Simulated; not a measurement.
**Rh-Cu-Cu-Cu-Rh stack of (111) layers: electron–phonon coupling and resistivity**

The plan: relax Rh-Cu-Cu-Cu-Rh stack of (111) layers, check its phonons, and, if the lattice is stable, compute its Eliashberg function and ρ(T).

Main program and level: unnamed code; DFT PBE, scalar-relativistic, plane waves, PAW; PAW set soft_1.

Report form: the programs' logs are mostly left out.

In doubt: the program doubts the meshes or the phonons of the coupling sums (step 6), which bears on λ, Tc and transport values.

## (1) The starting structure

The cell holds 5 atoms: 2 Rh and 3 Cu. Cell: a = 2.553 Å, b = 2.553 Å, c = 19.337 Å, α = 90.0°, β = 90.0°, γ = 120.0°. Vacuum lies along c.

## (2) Rough relaxation

The start is far from rest, so a relaxation with loose thresholds does the first part.

Contents of input.yaml:

```yaml
crystal:
  lattice:
    - [2.55266, 0.0, 0.0]
    - [-1.27633, 2.21066, 0.0]
    - [0.0, 0.0, 19.33694]
  atoms:
    - { symbol: Rh, position: [0.0, 0.0, 0.28442973] }
    - { symbol: Cu, position: [0.33333333, 0.66666667, 0.39221486] }
    - { symbol: Cu, position: [0.66666667, 0.33333333, 0.5] }
    - { symbol: Cu, position: [0.0, 0.0, 0.60778514] }
    - { symbol: Rh, position: [0.33333333, 0.66666667, 0.71557027] }
  periodic: [true, true, false]
kpoints:
  mp_grid: { grid: [9, 9, 1] }
hamiltonian:
  xc: pbe
  pseudopotentials: { kind: paw, paw: { folder: soft_1 } }
scf:
  occupations: { method: gaussian, width: 0.1 }
output:
  forces: true
  stress: true
  eigenvalues: true
relax:
  adjacent_minimum: "off"
  f_tol: 0.05
  max_steps: 80
  cell: { stress_2d_tol: 0.02 }
```

Started as:

```sh
> dft run input.yaml --threads 4 --pin off --max-ram 12288MiB --backend cpu --events-out ev --progress --plain --runs-dir out
```

Run time: 38 s. Hardware: 4 threads of Arm Neoverse V1, shared host; peak memory 0.72 GiB.

Step by step:

```csv
step,energy less that of the first step (eV),largest force component (eV/Å),volume (Å³)
1,0.0000,0.7496,228.40
2,-0.1443,0.1385,235.74
3,-0.1497,0.0358,237.43
4,-0.1498,0.0023,237.70
5,-0.1498,0.0001,237.72
6*,-0.1518,0.0001,237.72
7,-0.1518,0.0003,237.67
8*,-0.1518,0.0003,237.67
```

Relaxation steps marked * repeat the geometry before them on a plane-wave basis chosen anew for their cell, so energy and pressure can jump there.

The run keeps the 12 symmetry operations that it works with, so distortions that break them were not tested.

```csv
cell as run,before,after,change
a (Å),2.553,2.604,+2.0 %
b (Å),2.553,2.604,+2.0 %
```

The atoms that moved most (Å, along periodic axes as changes of fractional coordinates times the final cell, across vacuum about the mean position):

```csv
atom,dx,dy,dz,length
Rh1,0.000,0.000,-0.064,0.064
Rh5,0.000,0.000,0.064,0.064
Cu2,0.000,0.000,0.014,0.014
Cu4,0.000,0.000,-0.014,0.014
```

Final coordinates:

```xyz
5
Lattice="2.6040 0.0000 0.0000 -1.3020 2.2551 0.0000 0.0000 0.0000 40.4739" Properties=species:S:1:pos:R:3
Rh    0.0000    0.0000    5.4355
Cu    0.0000    1.5034    7.5987
Cu    1.3020    0.7517    9.6685
Cu    0.0000    0.0000   11.7382
Rh    0.0000    1.5034   13.9014
```

This step gave:

| Item | Value |
| --- | --- |
| metallic on mesh | yes |
| gap on the k-mesh | 0 eV |

The relaxation ends with a largest force component of 2.8e-4 eV/Å.

## (3) Relaxing cell and atoms

The structure is brought to rest under this functional.

input.yaml, the sections that differ from step 2:

```yaml
crystal:
  lattice:
    - [2.6039855108, 0.0, 0.0]
    - [-1.3019927554, 2.2551176034, 0.0]
    - [0.0, 0.0, 40.4738775071]
  atoms:
    - { symbol: Rh, position: [0.0, 0.0, 0.1342977231] }
    - { symbol: Cu, position: [0.3333333333, 0.6666666667, 0.1877440655] }
    - { symbol: Cu, position: [0.6666666667, 0.3333333333, 0.238881733] }
    - { symbol: Cu, position: [0.0, 0.0, 0.2900194005] }
    - { symbol: Rh, position: [0.3333333333, 0.6666666667, 0.3434657429] }
  periodic: [true, true, false]
kpoints:
  mp_grid: { grid: [12, 12, 1] }
relax:
  adjacent_minimum: "off"
  f_tol: 0.005
  max_steps: 80
  cell: { stress_2d_tol: 0.02 }
# hamiltonian, scf, output: as in step 2
```

Run time: 30 s. Hardware: 4 threads; peak memory 0.76 GiB.

Little changed from the start: no atom moved by 0.005 Å and no cell edge by 0.1 %.

## (4) Tight relaxation

Phonons are second derivatives about the minimum, so the remaining forces must be small: the thresholds are tightened.

input.yaml, the sections that differ from step 3:

```yaml
crystal:
  lattice:
    - [2.6029267676, 0.0, 0.0]
    - [-1.3014633838, 2.2542007049, 0.0]
    - [0.0, 0.0, 40.4738775071]
  atoms:
    - { symbol: Rh, position: [0.0, 0.0, 0.1342686282] }
    - { symbol: Cu, position: [0.3333333333, 0.6666666667, 0.1877152168] }
    - { symbol: Cu, position: [0.6666666667, 0.3333333333, 0.238881733] }
    - { symbol: Cu, position: [0.0, 0.0, 0.2900482492] }
    - { symbol: Rh, position: [0.3333333333, 0.6666666667, 0.3434948378] }
  periodic: [true, true, false]
scf:
  occupations: { method: methfessel_paxton, width: 0.2 }
relax:
  adjacent_minimum: "off"
  f_tol: 0.001
  max_steps: 60
  cell: { stress_2d_tol: 0.002 }
# kpoints, hamiltonian, output: as in step 3
```

Wall time 28 s (4 threads); peak memory 0.76 GiB.

Little changed from the start: no atom moved by 0.005 Å and no cell edge by 0.1 %.

## (5) Lattice stability: q 2×2×1, k 8×8×1

Couplings are defined for a stable lattice alone, so phonons come first.

Contents of input.yaml:

```yaml
crystal:
  lattice:
    - [2.6025823916, 0.0, 0.0]
    - [-1.3012911958, 2.2539024666, 0.0]
    - [0.0, 0.0, 40.4738775071]
  atoms:
    - { symbol: Rh, position: [0.0, 0.0, 0.1342699344] }
    - { symbol: Cu, position: [0.3333333333, 0.6666666667, 0.1877215786] }
    - { symbol: Cu, position: [0.6666666667, 0.3333333333, 0.238881733] }
    - { symbol: Cu, position: [0.0, 0.0, 0.2900418874] }
    - { symbol: Rh, position: [0.3333333333, 0.6666666667, 0.3434935316] }
  periodic: [true, true, false]
kpoints:
  mp_grid: { grid: [8, 8, 1] }
hamiltonian:
  xc: pbe
  pseudopotentials: { kind: paw, paw: { folder: soft_1 } }
scf:
  occupations: { method: methfessel_paxton, width: 0.2 }
output:
  eigenvalues: true
phonons:
  method: dfpt
  qmesh: [2, 2, 1]
  temperatures: { t_max: 1000, t_step: 50 }
  qpath:
    path:
      - [0.0, 0.0, 0.0]
      - [0.5, 0.0, 0.0]
      - [0.33333333, 0.33333333, 0.0]
      - [0.0, 0.0, 0.0]
    npoints: 10
```

It took 5.7 min on 4 threads; peak memory 1.4 GiB.

Numbers from this step:

```yaml
zero_point_energy: 0.1365 eV/cell
share_of_imaginary_modes_in_the_plain_interpolation_between_solved_wavevectors: 9.00e-4
highest_frequency_solved_or_plainly_interpolated: 249.9 cm⁻¹
```

Solved on the 2×2×1 mesh alone; all other wavevectors are interpolated. The phonon branches at the labelled points (cm⁻¹):

```csv
point,branch 1,branch 2,branch 3,branch 4,branch 12,branch 13,branch 14,branch 15
Γ,0,0,0,30,113,153,218,242
halfway,55,57,63,68,178,184,214,228
M,76,77,81,86,219,227,249,250
halfway,77,78,120,122,213,221,237,239
K,78,78,139,148,201,213,218,218
halfway,56,66,88,91,184,191,216,224
Γ,0,0,0,30,113,153,218,242
```

Among the solved wavevectors the lowest mode, translations apart, is 30.5 cm⁻¹, so these are real on this k mesh.

## (6) Electron–phonon run: q 2×2×1, k 8×8×1, scattering 12×12×1

The cheapest meshes give a first estimate and the cost of a run.

input.yaml: that of step 5 with these lines changed.

```diff
@@ -32 +32,6 @@
     npoints: 10
+  electrical_resistivity:
+    mesh: [12, 12, 1]
+    temperatures: [20.0, 50.0, 77.0, 100.0, 150.0, 200.0, 300.0, 400.0, 600.0, 800.0]
+  superconductivity: { mesh: [12, 12, 1], eliashberg_equations: false }
+  electron_occupations: "off"
```

Wall time 6.4 min (4 threads); peak memory 2.5 GiB.

Numbers from this step:

- cell height: 40.47 Å
- sheet resistance 300K: 139.4 Ω/square, mean in the plane
- resistivity at 300 K: 56.42 μΩ cm, mean of the axes, of the whole cell with its vacuum
- coupling constant λ: 0.5408
- density of states at the Fermi level: 2.13 states/eV a spin and cell
- log mean phonon energy ħω_log: 10.03 meV
- transport coupling constant λ_tr: 0.722, 0.722, 0 (xx, yy, zz)
- Drude plasma energy: 3.572, 3.572, 0 eV (xx, yy, zz), of the whole cell with its vacuum
- second-moment phonon energy ħω₂: 13.26 meV

Solved on the 2×2×1 mesh alone; all other wavevectors are interpolated. Phonon branches along the path, in cm⁻¹:

(Unchanged from step 5.)

The Eliashberg function α²F has structure finer than the step of the table below, so its rows give means over 1 meV, whole bins alone (the curve runs from 0.121 to 30.9 meV). Peaks (meV: height): α²F 9.6: 1.68; α²F tr 9.6: 2.50.

The Eliashberg function α²F by phonon energy; means over each step:

```csv
phonon energy (meV),α²F,α²F tr
1,0.00369,0.00110
2,0.00931,0.00327
3,0.0134,0.00580
4,0.0196,0.0112
5,0.0337,0.0224
6,0.0483,0.0428
7,0.0701,0.0807
8,0.168,0.222
9,0.690,0.986
10,0.426,0.617
11,0.0951,0.133
12,0.0731,0.101
13,0.0730,0.101
14,0.0736,0.107
15,0.0834,0.121
16,0.0804,0.115
17,0.0808,0.118
18,0.0866,0.138
19,0.0737,0.103
20,0.0832,0.112
21,0.102,0.148
22,0.0860,0.118
23,0.113,0.163
24,0.0689,0.0919
25,0.0708,0.114
26,0.0671,0.105
27,0.0637,0.0890
28,0.112,0.212
29,0.0870,0.182
30,0.0767,0.155
```

Of the whole cell with its vacuum, so only the sheet resistance is a property of the layer; the means are those of the plane. Resistivity, by row:

```csv
T (K),ρ_xx (μΩ cm),ρ_yy,ρ_zz,"ρ by Ziman's lowest order, mean","ρ by relaxation times, mean",within 2 % of the coarser mesh
20,0.3045,0.3045,-,0.5534,0.3855,no
50,4.686,4.686,-,6.334,5.078,no
77,10.3,10.3,-,13.04,10.93,no
100,15.29,15.29,-,18.93,16.07,no
150,26.02,26.02,-,31.7,27.11,no
200,36.42,36.42,-,44.21,37.85,no
300,56.42,56.42,-,68.66,58.56,no
400,75.83,75.83,-,92.82,78.7,no
600,114,114,-,141.5,118.2,no
800,151.5,151.5,-,190.8,156.9,no
```

The cell's resistivity over its height. The sheet resistance, along x by temperature:

```csv
temperature (K),"sheet resistance, along x (Ω/square)"
20,0.752
50,11.6
77,25.4
100,37.8
150,64.3
200,90.0
300,139
400,187
600,282
800,374
```

Some points of the scattering mesh along the symmetry lines, up to three branches each (those of largest λ), at most 39 rows; the frequencies are those of the scattering step, which can differ from the solved and plainly interpolated ones; single rows converge slowly. Mode couplings:

```csv
q1,q2,q3,branch,ħω (meV),λ_q,half width (meV)
0.1667,0,0,1,4.54,0.0764,0.0105
0.1667,0,0,2,5.24,0.148,0.0272
0.1667,0,0,3,5.94,0.136,0.0321
0.4167,0,0,1,9.21,0.117,0.0663
0.4167,0,0,2,9.26,0.0518,0.0297
0.4167,0,0,3,9.82,0.108,0.0698
0.4167,0.1667,0,1,9.53,0.289,0.176
0.4167,0.1667,0,2,9.64,0.284,0.177
0.4167,0.1667,0,4,15.15,0.0606,0.0931
0.1667,0.1667,0,1,6.97,0.153,0.0498
0.1667,0.1667,0,2,8.19,0.131,0.0588
0.1667,0.1667,0,4,11.27,0.0368,0.0313
```

The Eliashberg function α²F has structure finer than the step of the table below, so its rows give means over 1 meV, whole bins alone (the curve runs from 0.121 to 30.9 meV). Peaks (meV: height): α²F 9.6: 1.68; Rh 9.6: 1.52; Cu 9.6: 0.165, 18.5: 0.0634, 20.7: 0.0857, 22.9: 0.083, 25.5: 0.0647, 26.7: 0.0714, 28.0: 0.0711.

Table of Eliashberg function α²F by phonon energy; means over each step:

```csv
phonon energy (meV),α²F,Rh,Cu
1,0.00369,0.00203,0.00166
2,0.00931,0.00519,0.00410
3,0.0134,0.00782,0.00562
4,0.0196,0.0124,0.00722
5,0.0337,0.0236,0.0101
6,0.0483,0.0339,0.0143
7,0.0701,0.0509,0.0191
8,0.168,0.130,0.0378
9,0.690,0.591,0.0988
10,0.426,0.377,0.0483
11,0.0951,0.0781,0.0171
12,0.0731,0.0518,0.0214
13,0.0730,0.0444,0.0286
14,0.0736,0.0393,0.0344
15,0.0834,0.0375,0.0460
16,0.0804,0.0312,0.0492
17,0.0808,0.0275,0.0534
18,0.0866,0.0287,0.0579
19,0.0737,0.0235,0.0503
20,0.0832,0.0280,0.0552
21,0.102,0.0351,0.0673
22,0.0860,0.0306,0.0554
23,0.113,0.0402,0.0729
24,0.0689,0.0215,0.0474
25,0.0708,0.0185,0.0524
26,0.0671,0.0144,0.0527
27,0.0637,0.0153,0.0483
28,0.112,0.0589,0.0527
29,0.0870,0.0573,0.0297
30,0.0767,0.0597,0.0170
```

λ by element:

```csv
share in the modes' patterns,λ
Rh,0.3785
Cu,0.1623
```

λ by pair of elements:

```csv
motions of the sites of,λ
Rh-Rh,0.5102
Rh-Cu,-0.03004
Cu-Cu,0.06065
```

Largest shares of lambda; single rows converge slowly. Strongest modes:

```csv
q1,q2,q3,star,branch,ħω (meV),λ_q,half width (meV)
0.1667,0.3333,0,12,2,9.442,0.2342,0.1397
0.1667,0.3333,0,12,1,9.274,0.2285,0.1315
0.25,0.3333,0,12,1,9.56,0.2087,0.1276
0.25,0.3333,0,12,2,9.583,0.1942,0.1193
0.08333,0.4167,0,12,1,9.384,0.1918,0.113
0.08333,0.4167,0,12,2,9.786,0.1911,0.1224
0,0.08333,0,6,1,1.388,0.3728,0.004803
0.08333,0.3333,0,12,1,8.762,0.1678,0.08621
```

300 K. The cumulative share of the conductivity, along x by mean free path:

```csv
mean free path (nm),"cumulative share of the conductivity, along x"
0.794,0.00246
0.891,0.00853
1,0.00897
1.12,0.0100
1.26,0.0115
1.41,0.0147
1.58,0.0226
1.78,0.0453
2.00,0.0574
2.24,0.0913
2.51,0.117
2.82,0.154
3.16,0.221
3.55,0.317
3.98,0.506
4.47,0.580
5.01,0.777
5.62,0.842
6.31,0.907
7.08,0.936
7.94,0.956
8.91,0.975
```

Resistivity by mesh:

```csv
mesh,T (K),mean rho (μΩ cm)
12x12x1,20,0.3045
12x12x1,300,56.42
12x12x1,800,151.5
6x6x1,20,0.1951
6x6x1,300,45.57
6x6x1,800,132.1
3x3x1,20,0.3302
3x3x1,300,67.89
3x3x1,800,162
```

No LO-TO term; unit eigenvectors of the mass-weighted matrix. The modes at Γ (shares of kinetic energy by element, %):

```csv
mode,frequency (cm⁻¹),symmetry,Rh %,Cu %
1,0.0,unnamed,52,48
2,0.0,unnamed,52,48
3,0.0,unnamed,52,48
4,30.5,Eg,84,16
5,30.5,Eg,84,16
6,60.9,Eu,44,56
7,60.9,Eu,44,56
8,71.7,A1g,78,22
9,93.3,Eg,16,84
10,93.3,Eg,16,84
11,113.3,Eu,4,96
12,113.3,Eu,4,96
13,152.9,A2u,40,60
14,218.4,A1g,22,78
15,241.8,A2u,8,92
```

Displacements in mode 4 (30.5 cm⁻¹), the largest set to 1:
```
Rh1  0.43  1.00  0.00
Cu2  0.24  0.56  0.00
Cu3  0.00  0.00  0.00
Cu4 -0.24 -0.56  0.00
Rh5 -0.43 -1.00  0.00
```

Displacements in mode 11 (113.3 cm⁻¹), the largest set to 1:
```
Rh1 -0.01  0.16  0.00
Cu2  0.04 -0.76  0.00
Cu3 -0.05  1.00  0.00
Cu4  0.04 -0.76  0.00
Rh5 -0.01  0.16  0.00
```

The program warns of modes at or below zero frequency in the interpolation and leaves them out of its thermodynamic sums. Some states were left unconverged by the eigensolver. By its own test the run is not converged in the mesh. λ = 0.541 and 139 Ω per square at 300 K. The run's own test puts 19 % between its two finest meshes on the component of the resistivity at 300 K that moves most, so it is not converged. By the run's own test λ moves by 13 % between its two finest scattering meshes.

## (7) Coupling and resistivity: q 3×3×1, k 9×9×1, scattering 18×18×1

The next rung changes the q mesh, which sets the reach of the force constants and couplings; the k mesh of the density and its response; the scattering mesh, which samples the Fermi surface.

input.yaml: that of step 6 with these lines changed.

```diff
@@ -13,3 +13,3 @@
 kpoints:
-  mp_grid: { grid: [8, 8, 1] }
+  mp_grid: { grid: [9, 9, 1] }
 hamiltonian:
@@ -23,3 +23,3 @@
   method: dfpt
-  qmesh: [2, 2, 1]
+  qmesh: [3, 3, 1]
   temperatures: { t_max: 1000, t_step: 50 }
@@ -33,5 +33,4 @@
   electrical_resistivity:
-    mesh: [12, 12, 1]
+    mesh: [18, 18, 1]
     temperatures: [20.0, 50.0, 77.0, 100.0, 150.0, 200.0, 300.0, 400.0, 600.0, 800.0]
-  superconductivity: { mesh: [12, 12, 1], eliashberg_equations: false }
-  electron_occupations: "off"
+  superconductivity: { mesh: [18, 18, 1] }
```

Run time: 15 min. Hardware: 4 threads; peak memory 4.1 GiB.

The run ended with an error.

The program's message: “electrical resistivity: the phonon self-energy gives or leaves a mode of imaginary frequency on the scattering mesh, on its own coarse k mesh or nearer the zone's centre than that mesh's first points: …”

The self-energy step leaves a mode imaginary somewhere between the solved wavevectors, and the run stops; that can be an artefact of the interpolation at long waves.

## (8) Resistivity: phonons by Fourier interpolation alone

The run is repeated with Fourier-interpolated phonons, which need no self-energy step.

input.yaml: that of step 7 with these lines changed.

```diff
@@ -36 +36,2 @@
   superconductivity: { mesh: [18, 18, 1] }
+  electron_occupations: "off"
```

Elapsed: 13 min, on 4 threads; peak memory 1.9 GiB.

The run ended with an error.

The program's message: “electrical resistivity: the mode of lowest frequency at the wavevector [0.0000, 0.0556, 0.0000] is imaginary, -13.82 cm⁻¹ (written negative): every mode at the wavevectors of the force constants' own …”

The run stops because a mode is imaginary on the scattering mesh, where no scattering rate is defined; denser k meshes, other smearings and, between solved wavevectors, finer q meshes show whether the instability is real.

[end of part 1 of 2]

[Logs are printed without paths, hosts, clocks, repeated set-up lines and the standing remarks that a program may print on its own settings, such as how far it seeks lower states.]

[Hosts, paths, dates, database ids (printed as entryN), source tags and the programs' standing remarks are cut or masked in the printed files.]
